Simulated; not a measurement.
# Random alloy of the zinc-blende GaP-InP line, x = 0.125 (64 atoms), relaxed: mesh and functional compared

Which bonds does the relaxation leave, and how do the Kohn-Sham gap, forces and pressure change with k-mesh and functional?

Calculated with an electronic-structure code: Kohn-Sham DFT, PBE, PAW (set soft_2), plane waves; cutoff 420 eV, Γ point, fermi-dirac smearing of 0.025 eV.

**The cell**

The cell holds 64 atoms: 28 Ga, 32 P and 4 In. Its edges and angles: a = 11.133 Å, b = 11.133 Å, c = 11.133 Å, α = 90.0°, β = 90.0°, γ = 90.0°. It derives from GaP (zinc-blende GaP-InP) and InP, repeated 2×2×2. Zinc-blende GaP-InP: 64 atoms, 4 of 32 Ga sites given to In at random, cell and internal coordinates interpolated linearly between the end members (Vegard's rule); not relaxed, displaced by a Gaussian of 0.02 Å. Lattice constants are starting values near those of PBE.

Cell and atoms were relaxed with PBE. The walk converged after 4 steps by the program's count, with a largest force component of 0.00416 eV/Å; it began at an r.m.s. force component of 0.51 eV/Å. The edges went from 11.133, 11.133, 11.133 to 11.134, 11.143, 11.141 Å, and the volume from 21.557 to 21.597 Å³ an atom (+0.2 %).

The input of the reference single point:

```yaml
crystal:
  lattice:
    - [11.13402, 0.00173, 0.00083]
    - [0.00173, 11.14304, 1.0e-05]
    - [0.00083, 1.0e-05, 11.14066]
  atoms:
    - { symbol: Ga, position: [0.99975, 0.99998, 0.99983] }
    - { symbol: P, position: [0.12465, 0.12332, 0.12624] }
    - { symbol: Ga, position: [0.99974, 0.24748, 0.24863] }
    - { symbol: P, position: [0.11647, 0.36819, 0.38109] }
    [... 58 atom lines left out ...]
    - { symbol: Ga, position: [0.75027, 0.75026, 0.50002] }
    - { symbol: P, position: [0.87523, 0.87523, 0.62452] }
kpoints:
  mp_grid: { grid: [1, 1, 1] }
hamiltonian:
  xc: pbe
scf:
  occupations: { method: fermi_dirac, width: 0.025 }
output:
  forces: true
  stress: true
  populations: true
  dos:
    method: { smearing: { sigma: 0.08 } }
    de: 0.05
    projected: { site_lists: { Ga: [Ga], In: [In], P: [P] } }
  eigenvalues: true
  write_density: true
  write_potential: true
  volumetric_format: npy
```

**Bonds after relaxation**

Bonds by pair of elements; cutoffs follow the first minimum of g(r), held within bounds set by covalent radii, and pairs that aren't listed don't count as bonded:

| pair A-B | cutoff (Å) | bonds | mean length (Å) | spread (Å) | shortest (Å) | B about A | A about B |
| --- | --- | --- | --- | --- | --- | --- | --- |
| P-Ga | 2.83 | 112 | 2.39 | 0.012 | 2.36 | 3.5 | 4 |
| P-In | 2.93 | 16 | 2.54 | 0.008 | 2.52 | 0.5 | 4 |

How many atoms have how many bonded neighbours:

| element | mean | 4 |
| --- | --- | --- |
| Ga | 4 | 28 |
| In | 4 | 4 |
| P | 4 | 32 |

**Levels of theory**

Single points at the relaxed geometry:

| functional | k-mesh | Kohn-Sham gap (eV) | pressure (GPa) | r.m.s. force component (eV/Å) | SCF cycles | time |
| --- | --- | --- | --- | --- | --- | --- |
| PBE | 1×1×1 | 1.279 | 0.00 | 0.001 | 8 | 28 s |
| PBE | 2×2×2 | 1.292 | -0.30 | 0.008 | 8 | 4.1 min |
| HSE06 | 1×1×1 | 2.217 | -1.87 | 0.016 | 23 | 7.4 min |
| r2SCAN | 1×1×1 | 1.734 | -2.31 | 0.008 | 9 | 70 s |
| PBEsol | 1×1×1 | 1.195 | -2.82 | 0.004 | 8 | 26 s |

The gap is that between the highest filled and lowest empty Kohn-Sham level on the run's k-points. Cutoffs: 420 eV for PBE, HSE06 and PBEsol; 500 eV for r2SCAN. Times come from shared hosts and are rough.

**Findings**

The Kohn-Sham gap is 1.28 eV with PBE on the 1×1×1 mesh and 1.29 eV on 2×2×2. On the 1×1×1 mesh HSE06 changes the gap by +0.94 eV against PBE. Carrying that shift over to the 2×2×2 mesh gives 1.29 + 0.94 = 2.23 eV, an estimate that takes the shift to be alike at all k-points. On the reference's mesh the gap changes with r2SCAN by +0.45 eV and PBEsol by -0.08 eV. Against the reference the pressure changes with HSE06 by -1.9 GPa, r2SCAN by -2.3 GPa and PBEsol by -2.8 GPa; a negative change means a smaller volume than PBE would take. The denser mesh moves the energy by -72.2 meV/atom and the pressure by -0.31 GPa, so the reference mesh, on which the relaxation ran, isn't converged.

Limits: All single points share the geometry relaxed with PBE. One random arrangement of the atoms on their sites. In some runs the program notes that it cut back its work space to fit the memory limit, the exchange threshold is loose for the stress and the SCF threshold is loose for the stress.

Measured cost of this study's runs, whether or not they are used above (InGa7P8, 64 atoms), all on 4 threads of Arm Neoverse V1, shared host:

| run | level | k-mesh | cutoff | wall time |
| --- | --- | --- | --- | --- |
| SCF | PBE | 1×1×1 | 420 eV | 19 s |
| cell relaxation | PBE | 1×1×1 | 420 eV | 77 s |
| SCF and DOS | PBE | 1×1×1 | 420 eV | 28 s |
| SCF and DOS | PBE | 2×2×2 | 420 eV | 4.1 min |
| SCF and DOS | HSE06 | 1×1×1 | 420 eV | 7.4 min |
| SCF and DOS | r2SCAN | 1×1×1 | 500 eV | 70 s |
| SCF and DOS | PBEsol | 1×1×1 | 420 eV | 26 s |

[Logs are printed without paths, hosts, clocks, repeated set-up lines and the standing remarks that a program may print on its own settings, such as how far it seeks lower states.]

[Hosts, paths, dates, database ids (printed as entryN), source tags and the programs' standing remarks are cut or masked in the printed files.]
